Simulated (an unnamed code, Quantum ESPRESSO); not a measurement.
# Nb2COS MXene, 1 layer in a field-effect set-up, part 2 of 7

How rigid are the bands of Nb2COS MXene, 1 layer under field-effect doping?

Quantum ESPRESSO 7.5; plane-wave DFT, PBE, GBRV ultrasoft pseudopotentials; geometry by the unnamed code with PAW datasets.

So far: The structure; Relaxation with the unnamed code.

### Step 3. Self-consistent run: neutral sheet, no gate

The neutral sheet is the reference for densities and bands.

Level of this step: plane-wave DFT, PBE, GBRV ultrasoft pseudopotentials (Quantum ESPRESSO 7.5).

The input, g0.in:

```
&control
  prefix = 'g0'
  outdir = './out'
  pseudo_dir = './pseudo'
  calculation = 'scf'
  tprnfor = .true.
  tefield = .true.
  dipfield = .true.
/
&system
  ibrav = 0
  nat = 5
  ntyp = 4
  ecutwfc = 40
  ecutrho = 200
  occupations = 'smearing'
  smearing = 'fd'
  degauss = 0.004
  edir = 3
  emaxpos = 0.199998
  eopreg = 0.01
  eamp = 0.0
  nbnd = 27
/
&electrons
  conv_thr = 1e-07
  mixing_beta = 0.4
  electron_maxstep = 120
  mixing_mode = 'local-TF'
/
ATOMIC_SPECIES
  S   32.0600  s_pbe_v1.4.uspp.F.UPF
  Nb  92.9064  nb_pbe_v1.uspp.F.UPF
  C   12.0110  c_pbe_v1.2.uspp.F.UPF
  O   15.9990  o_pbe_v1.2.uspp.F.UPF
CELL_PARAMETERS angstrom
  3.19789447489774 -0.00000000000000 0.00000000000000
  -1.59894723744887 2.76945785388334 -0.00000000000000
  0.00000000000000 -0.00000000000000 27.35869525870000
ATOMIC_POSITIONS crystal
  S   0.333333333333 0.666666666667 0.405591227373
  Nb  0.666666666667 0.333333333333 0.466423228398
  C   0.000000000000 -0.000000000000 0.511495276994
  Nb  0.333333333333 0.666666666667 0.556587719802
  O   0.666666666667 0.333333333333 0.594606865733
K_POINTS automatic
  12 12 1 0 0 0
```

On the command line:

```bash
$ OMP_NUM_THREADS=1 mpirun -n 4 pw.x -nk 4 -in g0.in > g0.out
```

The log of the run:

```text
Program PWSCF v.7.5 starts
[citation notice left out]

     Parallel version (MPI & OpenMP), running on       4 processor cores
     Number of MPI processes:                 4
     Threads/MPI process:                     1

     MPI processes distributed on     1 nodes
[...]
Current dimensions of program PWSCF are:
     Max number of different atomic species (ntypx) = 10
     Max number of k-points (npk) =  40000
     Max angular momentum in pseudopotentials (lmaxx) =  4
     Presently no symmetry can be used with electric field

     K-points division:     npool     =       4
     Subspace diagonalization in iterative solution of the eigenvalue problem:
     a serial algorithm will be used

     G-vector sticks info
     --------------------
     sticks:   dense  smooth     PW     G-vecs:    dense   smooth      PW
     Sum         499     409    139                78179    55577   10987

     Using Slab Decomposition

     bravais-lattice index     =            0
     lattice parameter (alat)  =       6.0431  a.u.
     unit-cell volume          =    1635.1247 (a.u.)^3
     number of atoms/cell      =            5
     number of atomic types    =            4
     number of electrons       =        42.00
     number of Kohn-Sham states=           27
     kinetic-energy cutoff     =      40.0000  Ry
     charge density cutoff     =     200.0000  Ry
     scf convergence threshold =      1.0E-07
     mixing beta               =       0.4000
     number of iterations used =            8  local-TF  mixing
     Exchange-correlation= SLA  PW   PBE  PBE
                           (   1   4   3   4   0   0   0)

     celldm(1)=   6.043145  celldm(2)=   0.000000  celldm(3)=   0.000000
     celldm(4)=   0.000000  celldm(5)=   0.000000  celldm(6)=   0.000000

     crystal axes: (cart. coord. in units of alat)
               a(1) = (   1.000000  -0.000000   0.000000 )
               a(2) = (  -0.500000   0.866025  -0.000000 )
               a(3) = (   0.000000  -0.000000   8.555221 )

     reciprocal axes: (cart. coord. in units 2 pi/alat)
               b(1) = (  1.000000  0.577350  0.000000 )
               b(2) = (  0.000000  1.154701  0.000000 )
               b(3) = (  0.000000  0.000000  0.116888 )

     PseudoPot. # 1 for S  read from file:
     ./pseudo/s_pbe_v1.4.uspp.F.UPF
     Pseudo is Ultrasoft + core correction, Zval =  6.0
     Generated by new atomic code, or converted to UPF format
     Using radial grid of  907 points,  6 beta functions with:
                l(1) =   0
                l(2) =   0
                l(3) =   1
                l(4) =   1
                l(5) =   2
                l(6) =   2
     Q(r) pseudized with  8 coefficients,  rinner =    1.300   1.300   1.300
                                                       1.300   1.300

     PseudoPot. # 2 for Nb read from file:
     ./pseudo/nb_pbe_v1.uspp.F.UPF
     Pseudo is Ultrasoft + core correction, Zval = 13.0
     Generated by new atomic code, or converted to UPF format
     Using radial grid of  887 points,  6 beta functions with:
                l(1) =   0
                l(2) =   0
                l(3) =   1
                l(4) =   1
                l(5) =   2
                l(6) =   2
     Q(r) pseudized with  6 coefficients,  rinner =    1.000   1.000   1.000
                                                       1.000   1.000

     PseudoPot. # 3 for C  read from file:
     ./pseudo/c_pbe_v1.2.uspp.F.UPF
     Pseudo is Ultrasoft + core correction, Zval =  4.0
     Generated by new atomic code, or converted to UPF format
     Using radial grid of  721 points,  4 beta functions with:
                l(1) =   0
                l(2) =   0
                l(3) =   1
                l(4) =   1
     Q(r) pseudized with  8 coefficients,  rinner =    1.100   1.100   1.100

     PseudoPot. # 4 for O  read from file:
     ./pseudo/o_pbe_v1.2.uspp.F.UPF
     Pseudo is Ultrasoft + core correction, Zval =  6.0
     Generated by new atomic code, or converted to UPF format
     Using radial grid of  737 points,  5 beta functions with:
                l(1) =   0
                l(2) =   0
                l(3) =   1
                l(4) =   1
                l(5) =   2
     Q(r) pseudized with  8 coefficients,  rinner =    0.900   0.900   0.900
                                                       0.900   0.900

     atomic species   valence    mass     pseudopotential
     S                 6.00    32.06000     S ( 1.00)
     Nb               13.00    92.90640     Nb( 1.00)
     C                 4.00    12.01100     C ( 1.00)
     O                 6.00    15.99900     O ( 1.00)

     No symmetry found

   Cartesian axes

     site n.     atom                  positions (alat units)
         1        S      tau(   1) = (  -0.0000000   0.5773503   3.4699227  )
         2        Nb     tau(   2) = (   0.5000000   0.2886751   3.9903540  )
         3        C      tau(   3) = (   0.0000000  -0.0000000   4.3759553  )
         4        Nb     tau(   4) = (  -0.0000000   0.5773503   4.7617312  )
         5        O      tau(   5) = (   0.5000000   0.2886751   5.0869934  )

     number of k points=    74  Fermi-Dirac smearing, width (Ry)=  0.0040
                       cart. coord. in units 2pi/alat
        k(    1) = (   0.0000000   0.0000000   0.0000000), wk =   0.0138889
        k(    2) = (   0.0000000   0.0962250   0.0000000), wk =   0.0277778
        k(    3) = (   0.0000000   0.1924501   0.0000000), wk =   0.0277778
        k(    4) = (   0.0000000   0.2886751   0.0000000), wk =   0.0277778
        k(    5) = (   0.0000000   0.3849002   0.0000000), wk =   0.0277778
        k(    6) = (   0.0000000   0.4811252   0.0000000), wk =   0.0277778
        k(    7) = (   0.0000000  -0.5773503   0.0000000), wk =   0.0138889
        k(    8) = (   0.0833333   0.0481125   0.0000000), wk =   0.0277778
        k(    9) = (   0.0833333   0.1443376   0.0000000), wk =   0.0277778
        k(   10) = (   0.0833333   0.2405626   0.0000000), wk =   0.0277778
[...]
k(   74) = (  -0.5000000  -0.8660254   0.0000000), wk =   0.0138889

     Dense  grid:    78179 G-vectors     FFT dimensions: (  27,  27, 240)

     Smooth grid:    55577 G-vectors     FFT dimensions: (  25,  25, 216)

     Initial potential from superposition of free atoms

     starting charge      41.9945, renormalised to      42.0000

     negative rho (up, down):  4.279E-03 0.000E+00

[...]
iteration # 13     ecut=    40.00 Ry     beta= 0.40
[...]
negative rho (up, down):  3.412E-03 0.000E+00

[...]
Dipole               -0.0705 Ry au,         -0.1791 Debye
[...]
total energy              =    -304.07102418 Ry
     estimated scf accuracy    <       0.00043139 Ry

     iteration # 14     ecut=    40.00 Ry     beta= 0.40
[...]
negative rho (up, down):  4.232E-03 0.000E+00

[...]
Dipole               -0.0478 Ry au,         -0.1214 Debye
[...]
total energy              =    -304.07097533 Ry
     estimated scf accuracy    <       0.00029373 Ry

[...]
iteration # 18     ecut=    40.00 Ry     beta= 0.40
[...]
negative rho (up, down):  5.058E-03 0.000E+00

[...]
Dipole               -0.0168 Ry au,         -0.0426 Debye
[...]
total energy              =    -304.07094578 Ry
     estimated scf accuracy    <       0.00002302 Ry

     iteration # 19     ecut=    40.00 Ry     beta= 0.40
[...]
negative rho (up, down):  4.805E-03 0.000E+00

[...]
Dipole               -0.0145 Ry au,         -0.0368 Debye
[...]
total energy              =    -304.07094216 Ry
     estimated scf accuracy    <       0.00000982 Ry

     iteration # 20     ecut=    40.00 Ry     beta= 0.40
[...]
negative rho (up, down):  4.773E-03 0.000E+00

[...]
Dipole               -0.0116 Ry au,         -0.0295 Debye
[...]
total energy              =    -304.07094109 Ry
     estimated scf accuracy    <       0.00000448 Ry

     iteration # 21     ecut=    40.00 Ry     beta= 0.40
[...]
negative rho (up, down):  4.731E-03 0.000E+00

[...]
Dipole               -0.0088 Ry au,         -0.0223 Debye
[...]
total energy              =    -304.07094080 Ry
     estimated scf accuracy    <       0.00000295 Ry

     iteration # 22     ecut=    40.00 Ry     beta= 0.40
[...]
negative rho (up, down):  4.733E-03 0.000E+00

[...]
Dipole               -0.0094 Ry au,         -0.0239 Debye
[...]
total energy              =    -304.07094097 Ry
     estimated scf accuracy    <       0.00000068 Ry

     iteration # 23     ecut=    40.00 Ry     beta= 0.40
[...]
negative rho (up, down):  4.752E-03 0.000E+00

[...]
Dipole               -0.0097 Ry au,         -0.0246 Debye
[...]
total energy              =    -304.07094093 Ry
     estimated scf accuracy    <       0.00000039 Ry

     iteration # 24     ecut=    40.00 Ry     beta= 0.40
[...]
negative rho (up, down):  4.782E-03 0.000E+00

[...]
Dipole               -0.0089 Ry au,         -0.0226 Debye
[...]
total energy              =    -304.07094091 Ry
     estimated scf accuracy    <       0.00000019 Ry

     iteration # 25     ecut=    40.00 Ry     beta= 0.40
[...]
negative rho (up, down):  4.785E-03 0.000E+00

[...]
Dipole               -0.0092 Ry au,         -0.0235 Debye
[...]
End of self-consistent calculation

          k = 0.0000 0.0000 0.0000 (  6897 PWs)   bands (ev):

   -56.4519 -55.6825 -32.6575 -32.2537 -32.2537 -31.7652 -31.5433 -31.5433
   -19.0187 -13.9929 -11.6904  -6.8955  -5.9584  -5.9584  -4.5380  -3.6029
    -3.6029  -2.3863  -0.9131  -0.9131  -0.6085  -0.6085  -0.2793   1.1029
     1.1029   2.1285   2.7253

          k = 0.0000 0.0962 0.0000 (  6935 PWs)   bands (ev):

   -56.4476 -55.6785 -32.6462 -32.3017 -32.2631 -31.7585 -31.5810 -31.5517
   -18.9882 -13.8994 -11.6952  -6.7806  -5.9898  -5.8845  -4.4456  -3.8976
    -3.6138  -2.3189  -1.6046  -1.3668  -0.6988  -0.1440   0.1648   1.1308
     1.2173   2.2863   2.5971

          k = 0.0000 0.1925 0.0000 (  6949 PWs)   bands (ev):

   -56.4357 -55.6676 -32.6160 -32.4278 -32.2885 -31.7449 -31.6801 -31.5744
   -18.9133 -13.6386 -11.6949  -6.4948  -5.9458  -5.6971  -4.7869  -3.8399
    -3.6838  -3.0707  -1.9730  -1.7170  -1.1217   0.2147   0.6746   1.1841
     1.6681   2.3867   2.8203

          k = 0.0000 0.2887 0.0000 (  6969 PWs)   bands (ev):

   -56.4194 -55.6527 -32.5985 -32.5697 -32.3230 -31.8195 -31.7215 -31.6052
   -18.8309 -13.2734 -11.6469  -6.3042  -5.6497  -5.4977  -5.2137  -4.1404
    -3.8001  -3.6280  -2.3498  -1.8258  -1.5039   0.5405   1.0208   1.3366
     2.2254   2.3923   2.8907

          k = 0.0000 0.3849 0.0000 (  6992 PWs)   bands (ev):

   -56.4031 -55.6377 -32.7526 -32.5366 -32.3573 -31.9438 -31.7087 -31.6358
   -18.7706 -12.9168 -11.4960  -6.4963  -5.5398  -5.4041  -5.1493  -4.6222
    -3.9183  -3.8451  -2.5545  -1.8041  -1.7707   1.0276   1.1254   1.7111
     2.4420   2.4595   3.1432

          k = 0.0000 0.4811 0.0000 (  6994 PWs)   bands (ev):

   -56.3911 -55.6267 -32.8651 -32.5136 -32.3822 -32.0284 -31.7000 -31.6581
   -18.7399 -12.6879 -11.2567  -6.9472  -5.7096  -5.4140  -4.8823  -4.4623
    -4.3927  -3.8161  -2.5630  -1.8847  -1.7330   1.0548   1.5151   2.0682
     2.5194   2.6939   3.3817

[...]
the Fermi energy is    -0.1533 ev

!    total energy              =    -304.07094087 Ry
     estimated scf accuracy    <       0.00000007 Ry
     smearing contrib. (-TS)   =      -0.00146050 Ry
     internal energy E=F+TS    =    -304.06948037 Ry

     The total energy is F=E-TS. E is the sum of the following terms:
     one-electron contribution =   -3695.06623773 Ry
     hartree contribution      =    1847.69751837 Ry
     xc contribution           =     -56.21828452 Ry
     ewald contribution        =    1599.51752286 Ry
     electric field correction =       0.00000066 Ry

     convergence has been achieved in  25 iterations

     negative rho (up, down):  4.785E-03 0.000E+00

     Forces acting on atoms (cartesian axes, Ry/au):

     atom    1 type  1   force =    -0.00000013    0.00000015    0.00064413
     atom    2 type  2   force =    -0.00000023    0.00000000   -0.00010533
     atom    3 type  3   force =    -0.00000021    0.00000013    0.00014543
     atom    4 type  2   force =     0.00000025   -0.00000037   -0.00103334
     atom    5 type  4   force =     0.00000032    0.00000008    0.00034911

     Total force =     0.001279     Total SCF correction =     0.001510
     SCF correction compared to forces is large: reduce conv_thr to get better values

[...]
=------------------------------------------------------------------------------=
   JOB DONE.
=------------------------------------------------------------------------------=
[key lines of the parts left out:]
Dipole field         -0.0001 Ry au,
```

Read from the output:

```
free energy                          : -4137.0959 eV
energy at zero smearing              : -4137.0860 eV
Fermi energy                         : -0.1533 eV
dipole along the normal              : -0.004893 e·Å
valence top, on the run's zero       : 0.3533 eV
conduction bottom, on the run's zero : -0.6085 eV
```

By band count these two levels touch or overlap: there is no gap, and they are no band edges.

The run needed 25 iterations to bring the estimated error under 1e-07 Ry.

### Step 4. Valence density

The density shows how far the electrons spill into the vacuum.

The input, g0.rho.in:

```
&inputpp
  prefix = 'g0'
  outdir = './out'
  filplot = 'g0.rho.dat'
  plot_num = 0
/
```

On the command line:

```bash
$ OMP_NUM_THREADS=1 mpirun -n 4 pp.x -in g0.rho.in > g0.rho.out
```

The log of the run:

```text
[banner, memory and clock lines left out]
Program POST-PROC v.7.5 starts

          URL

     ./out/g0.save/

     IMPORTANT: XC functional enforced from input :
     Exchange-correlation= PBE
                           (   1   4   3   4   0   0   0)
     Any further DFT definition will be discarded
     Please, verify this is what you really want

     negative rho (up, down):  4.785E-03 0.000E+00

     Adding external electric field

     Computed dipole along edir(3) :
        Dipole               -0.0092 Ry au,         -0.0235 Debye
        Dipole field         -0.0001 Ry au,

        Potential amp.        0.0073 Ry
        Total length         51.1834 bohr

     Calling punch_plot, plot_num =   0
     Writing data to file  g0.rho.dat
     Message from routine chdens:
     namelist plot not found or invalid, exiting
```

This step gave:

| Item | Value |
| --- | --- |
| electrons by integration | 42.00 e |

Mean over planes. The valence density, planar mean by z:

| z (Å) | valence density, planar mean (e/Å³) |
| --- | --- |
| 7 | 7.9e-6 |
| 8 | 1.6e-4 |
| 9 | 0.00353 |
| 10 | 0.0872 |
| 11 | 0.427 |
| 12 | 0.486 |
| 13 | 1.05 |
| 14 | 0.550 |
| 15 | 1.05 |
| 16 | 0.863 |
| 17 | 0.139 |
| 18 | 0.00339 |
| 19 | 1.1e-4 |
| 20 | 4.5e-6 |

Valence density in the ca plane at fractional y = 0.333, with atoms of Nb and O within 0.2 Å of it. It is the smooth field of the valence electrons, not physical close to the nuclei.

Ten steps, logarithmic in the rise over the least value, from '0' (0.0 e/Å³) to '9' (6.2 e/Å³), each cell a mean:
```
00000011233457764433345654200000000000000000
00000001123479886432347997310000000000000000
00000000123488897432357998410000000000000000
00000001223478986332346886310000000000000000
00000012333456764433344554200000000000000000
00000012344433344444554321000000000000000000
00000013444433334445554211000000000000000000
00000012344433444444444322100000000000000000
```
Columns run along c (16.0 Å, from fractional 0.28 to 0.87 of the cell), rows up along a (3.2 Å). Atoms in or near the plane, at fractional coordinates: Nb at (0.47, 0.67), O at (0.59, 0.67).

### Step 5. Potential by pp.x

The neutral sheet's potential is written as the reference.

The input, g0.pot.in:

```
&inputpp
  prefix = 'g0'
  outdir = './out'
  filplot = 'g0.pot.dat'
  plot_num = 11
/
```

On the command line:

```bash
$ OMP_NUM_THREADS=1 mpirun -n 4 pp.x -in g0.pot.in > g0.pot.out
```

(Part 2 of 7 ends here.)

[Logs are printed without paths, hosts, clocks, repeated set-up lines and the standing remarks that a program may print on its own settings, such as how far it seeks lower states.]

[Hosts, paths, dates, database ids (printed as entryN), source tags and the programs' standing remarks are cut or masked in the printed files.]

[Maps of the electrostatic potential energy from the unnamed code leave out the sawtooth potential of an applied field or a dipole correction, so their vacuum need not be flat; planar profiles and work functions include it.]
